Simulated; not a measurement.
# The substitutional impurity Si_Ga in GaN (F-43m) at charge 0, part 2 of 2

How does the lattice of GaN (F-43m) respond to Si_Ga at charge 0, and which states lie at the filling edge? The model is a cell of 54 host atoms with 1 Ga taken out and 1 Si put in.

Plane-wave PAW DFT, r2SCAN; relaxation and single points of a defect supercell.

So far: The starting structure; Relaxing the atoms, r2SCAN.

**3. Levels and charges at this geometry**

Level of this step: plane-wave PAW DFT, r2SCAN; single point of a neutral defect supercell on the structure relaxed with r2SCAN; PAW set soft_1.

This run also reports how far each state near the gap is spread, and the spin density at the nuclei.

q0_M1.point/input.yaml

```yaml
crystal:
  checkpoint: "../q0_M1.relax.run"
  host: checkpoint
basis:
  ecutwfc: 500
  xc_grid: 2
hamiltonian:
  xc: r2scan
  pseudopotentials: { kind: paw, paw: { folder: soft_1 } }
kpoints:
  mp_grid: { grid: [2, 2, 2], shift: [0.5, 0.5, 0.5] }
magnetization:
  spin_polarized: true
  initial_magnetization: 1
  spin_locking: { lock_magnetization: hard }
scf:
  occupations: { method: fixed }
  max_iter: 60
output:
  forces: true
  eigenvalues: true
  charged_corrections:
    epsilon: 6.0
    static_epsilon: 10.56
    defect_position: [0.333333, 0.666667, 0.666667]
  eigenstates: { localisation: true }
  populations: true
  efg: {}
  band_densities: [{ bands: [v1, v1] }, { bands: [c1, c1] }]
  write_density: true
  write_potential: true
  volumetric_format: npy
  elf: true
checkpoint:
  read: "../q0_M1.relax.run"
  write: "../q0_M1.point.run"
  compress: false
  write_wavefunctions: false
  write_every: 100000
```

Started as:

```console
$ dft run input.yaml --threads 4 --pin off --max-ram 15073MiB --backend cpu --events-out ev --progress --plain --runs-dir out
```

Numbers of over 12 decimals in the logs are rounded to 6 here.

The program printed:

```text
[...]
Warning: the atoms were moved onto the symmetric positions of the space group found under crystal.symmetry.tolerance 1.0e-5 (fractional; [...]
[...]
Warning: checkpoint.read: the run can stay near the saved state's solution: 51 site(s) moved relative to the saved geometry (max |Δs| = 7.513e-6 fractional); [...]
crystal.checkpoint: the structure is that of <dir>, a `relax` run, at its step 6: its result, under r2scan at a charge of 0 e; 54 atoms read, 0 with a starting moment; crystal.structure_sha256 for this input is
[...]
Crystal: 54 atoms, lattice volume = 614.353 Å³
Basis set: ecut = 500 eV, 15593 PW (Γ), exchange–correlation on 144×144×144 points (8 copies of the dense FFT grid, shifted against one another)
Bands: 293, of which v1, the nominal top of the filled ones, is band 239 counted from 1 (238 counted from 0)
Symmetry: 6 space group operations
[...]
k-points: 2 of 8 (time reversal used)
[...]
Starting moments: Σ|m| = 1 μB on 54 of 54 sites; this step starts from the density that it was given
[...]
SCF iter   1: F=—  HF=-109610.366058 eV  |F-HF|=—  |Δ(HF+E_count)|=         —  Δρ=5.07e-7 (↑5.07e-7 ↓5.06e-7)  dr2=3.35e-9  dr2_τ=1.98e-7  dr2_m=6.48e-10  M=1.000 μB ∫|m|=1.087 μB  β_m=1.20  ethr=8.88e-8  ⟨swp⟩=4.0  Hψ=6868  notcnv=0  defer=206
eigensolver tolerance schedule: the retry pair's looser diagonalisation over-reported the residual by 126472.35 of it (diagonalisation noise at an unbounded share of the residual, at the tolerance the schedule requests for it); [...]
[...]
SCF iter   2: F=—  HF=-109610.365838 eV  |F-HF|=—  |Δ(HF+E_count)|=   2.20e-4  Δρ=2.96e-7 (↑2.96e-7 ↓2.93e-7)  dr2=1.66e-9  dr2_τ=2.12e-11  dr2_m=2.76e-11  M=1.000 μB ∫|m|=1.087 μB  β_m=1.20  ethr=1.00e-12  ⟨swp⟩=15.2  Hψ=9894  notcnv=0  κ⁻¹=1.0e0(r=1)
SCF iter   3: F=-109610.365838 eV  HF=-109610.365838 eV  |F-HF|=4.95e-10  |Δ(HF+E_count)|=  4.66e-10  Δρ=2.14e-7 (↑2.14e-7 ↓2.14e-7)  dr2=9.46e-10  dr2_τ=4.47e-12  dr2_m=3.34e-13  M=1.000 μB ∫|m|=1.087 μB  ethr=1.00e-12  ⟨swp⟩=5.0  Hψ=4977  notcnv=0
SCF 1 converged in 3 iterations: F = -109610.365838 eV  dr2 = 9.46e-10
[...]
this state was not tested for a lower state beside it, because the mixer in use, unlike msr1, does not test its closes by its own steps (another_mixer; see scf.mixing.algorithm and scf.lower_state_search)
SCF converged after 3 iterations
Magnetization: 1.0000 μB (239.0000 up, 238.0000 down)
Absolute magnetization: 1.0411 μB (∫|ρ↑−ρ↓|, with the PAW one-centre terms)
[...]
Per-site moments (μB) at R_I (Å): [(0.00175622, 0.801746), (0.016822, 0.801512), (0.00170425, 0.801805), [... 51 left out ...]
Free energy (F): -109610.365838 eV
[...]
Internal energy: -109610.365838 eV  (E = F + TS)
E sigma→0 (E₀):  -109610.365838 eV
Fermi energy:    12.637835 (↑ 13.103197, ↓ 9.287081) eV
[...]
--- Forces (eV/Å), atoms counted from 1 ---
  atom   1  Ga    -0.00166044     0.00032450     0.00032450
  atom   2  N     -0.00118761     0.00063041     0.00063041
  [... 10 atoms left out ...]
  atom  13  Ga    -0.00229049    -0.00167415     0.00241824
  [... 3 atoms left out ...]
  atom  17  Ga     0.00120188     0.00186088     0.00186088
  atom  18  N      0.00171805    -0.00242449    -0.00242449
  [... 6 atoms left out ...]
  atom  25  Ga    -0.00167415    -0.00229049     0.00241824
  [... 3 atoms left out ...]
  atom  29  Ga     0.00186088     0.00120188     0.00186088
  atom  30  N     -0.00242449     0.00171805    -0.00242449
  [... 2 atoms left out ...]
  atom  33  Ga     0.00186088     0.00186088     0.00120188
  atom  34  N     -0.00242449    -0.00242449     0.00171805
  atom  35  Si     0.00071990     0.00071990     0.00071990
  atom  36  N      0.00209188     0.00209188     0.00209188
  [... 18 atoms left out ...]
  max |Σ_I F_I| component: 2.39e-3 eV/Å
--- PAW observables at the nuclei: V_zz in 10²¹ V/m², potentials from the cell's mean, atoms counted from 1 ---
  [... 24 lines on atoms farther from the defect left out ...]
  atom  13  Ga V_zz =    +3.667136   η = 0.4923   by run symmetry: allowed
            electrostatic potential = -4134.998559 V   contact ρ = 191346.520025 e/Å³   contact ρ_s (e/Å³): all electrons +1.103174, valence +1.086906
  [... 6 lines on atoms farther from the defect left out ...]
  atom  17  Ga V_zz =    +3.717584   η = 0.5012   by run symmetry: allowed
[...]
atom  18  N  V_zz =    +0.916943   η = 0.1186   by run symmetry: allowed
[...]
atom  25  Ga V_zz =    +3.667136   η = 0.4923   by run symmetry: allowed
[...]
atom  29  Ga V_zz =    +3.717584   η = 0.5012   by run symmetry: allowed
[...]
atom  30  N  V_zz =    +0.916943   η = 0.1186   by run symmetry: allowed
[...]
atom  33  Ga V_zz =    +3.717584   η = 0.5012   by run symmetry: allowed
[...]
atom  34  N  V_zz =    +0.916943   η = 0.1186   by run symmetry: allowed
[...]
atom  35  Si V_zz =    +0.038021   η = 0.0000   by run symmetry: allowed
[...]
atom  36  N  V_zz =    +1.051237   η = 0.0000   by run symmetry: allowed
[...]
--- Band table (eV) ---
[...]
[... further k-points left out ...]
--- Löwdin populations: 54 sites ---
  site symbol       q [e]    m [muB]
     0     Ga     12.1728     0.0101
     1      N      5.8090     0.0192
  [... 10 atoms left out ...]
    12     Ga     12.1798     0.0167
  [... 3 atoms left out ...]
    16     Ga     12.1809     0.0183
    17      N      5.8205     0.0250
  [... 6 atoms left out ...]
    24     Ga     12.1798     0.0167
  [... 3 atoms left out ...]
    28     Ga     12.1809     0.0183
    29      N      5.8205     0.0250
  [... 2 atoms left out ...]
    32     Ga     12.1809     0.0183
    33      N      5.8205     0.0250
    34     Si      2.6392     0.0081
    35      N      5.8207     0.0252
  [... 18 atoms left out ...]
  spilling = 0.001884 (of n_electrons = 477.000000)
--- Band densities, each state counted as filled ---
  window                                       electrons  max residual (eV)  cut levels
  bands: [v1, v1]                    1.000000 + 1.000000             2.1e-5           0
  bands: [c1, c1]                    1.000000 + 1.000000             5.3e-5           0
```

Run time: 96 s. Hardware: 4 threads of Arm Neoverse V1, shared host; peak memory 4.4 GiB.

From eigenstates.tsv, first k-point; energies on the run's zero. The participation number counts the atoms that a state is spread over, of 54; bands count from 0.

```csv
spin,band,energy (eV),occupation,participation,largest share on,share
down,232,8.599,1.00,28.3,N38,0.08
down,233,8.633,1.00,31.2,N6,0.05
down,234,8.829,1.00,34.8,N50,0.05
down,235,8.829,1.00,34.8,N38,0.05
down,236,9.287,1.00,31.6,N44,0.05
down,237,9.287,1.00,31.6,N40,0.05
down,238,12.172,0.00,53.0,N20,0.02
down,239,13.803,0.00,46.5,Si35,0.04
down,240,13.872,0.00,45.9,Si35,0.04
down,241,13.872,0.00,45.9,Si35,0.04
down,242,14.019,0.00,52.1,Ga23,0.03
up,233,8.595,1.00,31.1,N6,0.05
up,234,8.790,1.00,34.6,N38,0.05
up,235,8.790,1.00,34.6,N42,0.05
up,236,9.247,1.00,31.6,N44,0.05
up,237,9.247,1.00,31.6,N40,0.05
up,238,12.096,1.00,52.9,N20,0.02
up,239,13.732,0.00,46.3,Si35,0.04
up,240,13.804,0.00,45.4,Si35,0.04
up,241,13.804,0.00,45.4,Si35,0.04
up,242,13.964,0.00,52.1,Ga23,0.03
up,243,14.355,0.00,45.7,N36,0.04
```

Valence electrons by atom (Löwdin), nearest atoms first, with the excess over far atoms of the same element, which can also hold differences between inequivalent host sites (the log counts sites from 0):

```csv
atom,distance from the centre (Å),electrons,excess
Si35,0.00,2.639,-
N30,1.78,5.821,0.014
N18,1.79,5.821,0.014
N34,1.79,5.821,0.014
N36,1.79,5.821,0.015
Ga29,3.17,12.181,0.006
Ga17,3.17,12.181,0.006
Ga33,3.17,12.181,0.006
```

The atoms' spheres hold 0.59 of the 1 μB, none over 0.03 μB.

Contact couplings A = (2/3) μ0 ge μB gN μN ρs / (2S h), for each element's most abundant magnetic isotope:

```csv
atom,isotope,distance from the centre (Å),contact spin density (e/Å³),A (MHz)
Ga23,69Ga,3.18,1.15,183.1
Ga31,69Ga,3.18,1.15,183.1
Ga53,69Ga,3.18,1.15,183.1
Ga17,69Ga,3.17,1.12,178.9
Ga29,69Ga,3.17,1.12,178.9
Ga33,69Ga,3.17,1.12,178.9
Ga5,69Ga,3.18,1.10,175.9
Ga13,69Ga,3.18,1.10,175.9
Ga21,69Ga,3.18,1.10,175.9
Ga25,69Ga,3.18,1.10,175.9
```

Spin density in the ac plane at fractional y = 0.667, through the centre, with atoms of Ga and Si within 0.45 Å of it.

Ten even steps from '_' (-1.19 × 1e-2 e/Å³) to '@' (0.65 × 1e-2 e/Å³), each cell a mean:
```
--++####******##**::++%%%%########**--++##########%%##
######################%%%%%%########****########%%%%%%
**********######********####%%%%####********####%%%%##
************####************##%%%%##****##****##%%%%##
****%%@@##**######**##@@%%****%%%%##**##@@@@****##%%##
##**##@@@@##########**%%@@##**##%%%%##**##@@%%**##%%%%
##****######**######****####****##**####**####****##**
__**##********##########********##::__**##********##::
::++####****################****##**::++####****####**
##**################################****##############
**********######******############**********##########
****##******####****######****####******##****######**
****%%%%##**######**##@@@@##**####****##%%%%****######
****##%%##****####****##@@%%****####****##%%##****####
********##**********************##********************
..**##**********::__**##******####::__++##**********--
--++######**####**--++%%%%######%%##--++######**####**
##**##################%%%%%%%%%%%%%%##################
********########********####%%%%####********########**
**********######******##****########****##******####**
****%%%%****######**##@@@@##**######**##%%@@##**######
****##%%##****######**%%@@%%****####****##@@%%****####
********##********##****####**************####****##**
__**************::__**##**********--..**********####::
```
Columns run along a (9.5 Å), rows up along c (9.5 Å). Atoms in or near the plane, at fractional coordinates: Ga at (0.00, 0.00), Ga at (0.00, 0.33), Ga at (0.00, 0.67), Ga at (0.33, 0.00), Ga at (0.33, 0.34), Si at (0.33, 0.67), Ga at (0.67, 0.00), Ga at (0.67, 0.34), Ga at (0.67, 0.67).

Electrostatic potential energy in the ac plane at fractional y = 0.667, through the centre, with atoms of Ga and Si within 0.45 Å of it. With pseudopotentials it is smooth inside the atoms' cores, unlike the true potential.

Ten even steps from '0' (-8 eV) to '9' (50 eV), each cell a mean:
```
983133226982133226983133215
332133321332133321342133321
211233332211233333211233332
332233333322333333332333333
331022222220133222321133222
122002100110022111122022111
522212000001122147522222147
962232100100232149962233149
983133200000133226983133226
342133320000123321342133321
211233332211233332211233332
322333333321233333322333333
321123222320023222321133222
122022111121022111122022111
522222147522332147522222147
962233149961233149962233149
983133226982133215983133226
342133321332133321332133321
211233333211233333211233333
332333333332333333332333333
321133222321133222321133222
122022111122022111122022111
522222147522222147522222147
962233149962233149962233149
```
Columns run along a (9.5 Å; values clipped at the 3rd and 97th percentile), rows up along c (9.5 Å). Atoms in or near the plane, at fractional coordinates: Ga at (0.00, 0.00), Ga at (0.00, 0.33), Ga at (0.00, 0.67), Ga at (0.33, 0.00), Ga at (0.33, 0.34), Si at (0.33, 0.67), Ga at (0.67, 0.00), Ga at (0.67, 0.34), Ga at (0.67, 0.67).

Valence density in the ac plane at fractional y = 0.667, through the centre, with atoms of Ga and Si within 0.45 Å of it. It is the smooth field of the valence electrons, not physical close to the nuclei.

Ten steps, logarithmic in the rise over the least value, from '0' (0 e/Å³) to '9' (36 e/Å³), each cell a mean:
```
873100026973100026973100026
342100001342100001342100001
111100000111000000111100000
012210000122100000112110000
012321000123210000122221000
112332111123321112112321122
521222210122221246521221246
962111110011111159962111149
973100010000100026973100026
342100001111000001342100001
111100000122100000111100000
112110000122210000112110000
122221000123321000122221000
112321122112321122112321122
521221247521111246522221246
962111159962101149962111159
973100026873100026873100026
342100001332100001332100001
111100000111100000111100000
112110000112110000112110000
122221000122221000122221000
112321122112321122112321122
522221246521221246521221246
962111159962111159962111149
```
Columns run along a (9.5 Å), rows up along c (9.5 Å). Atoms in or near the plane, at fractional coordinates: Ga at (0.00, 0.00), Ga at (0.00, 0.33), Ga at (0.00, 0.67), Ga at (0.33, 0.00), Ga at (0.33, 0.34), Si at (0.33, 0.67), Ga at (0.67, 0.00), Ga at (0.67, 0.34), Ga at (0.67, 0.67).

**4. What came out**

```
charge                                                                 : 0
total moment                                                           : 1.00 μB, locked in the input
energy gained in the first finished relaxation of this state as set up : 2.40 eV, from the randomly displaced start
largest displacement from the ideal sites                              : 0.16 Å
neighbours of Si35                                                     : N 1.79, N 1.79, N 1.79, N 1.79, Ga 3.18, Ga 3.18, Ga 3.18, Ga 3.18, Ga 3.18, Ga 3.18, Ga 3.18, Ga 3.18, Ga 3.18, Ga 3.18 Å
move of Si35 off its site                                              : 0.00 Å
states at the filling edge                                             : highest filled above lowest empty
```

**Reading.** At charge 0 the cell relaxes by 2.40 eV from its start (a figure that depends in part on that start) in its first finished relaxation; after the last one (r2SCAN) atoms stand up to 0.16 Å from the ideal sites. The energy fell by 2.396 eV from the randomly displaced start; against the sites as typed, N30 ends farthest off, by 0.16 Å, once the mean shift is taken out. Under r2SCAN at a 2×2×2 shifted mesh, the highest filled level lies above the lowest empty one, over k-points or spin channels, which fixed occupations don't describe. Under r2SCAN the spin or a carrier reads as spread out; as far as it is, those hyperfine couplings shrink as the cell grows and aren't those of a centre alone. Limits: r2SCAN makes the gap too small and tends to spread out bound carriers.

[Logs are printed without paths, hosts, clocks, repeated set-up lines and the standing remarks that a program may print on its own settings, such as how far it seeks lower states.]

[Hosts, paths, dates, database ids (printed as entryN), source tags and the programs' standing remarks are cut or masked in the printed files.]

[A defect's name tells the site on which it was built; relaxed atoms can leave that site.]

[For some hosts the program warned that the k-mesh of the response run may be too coarse for force constants and the static dielectric constant; such warnings are not shown here.]
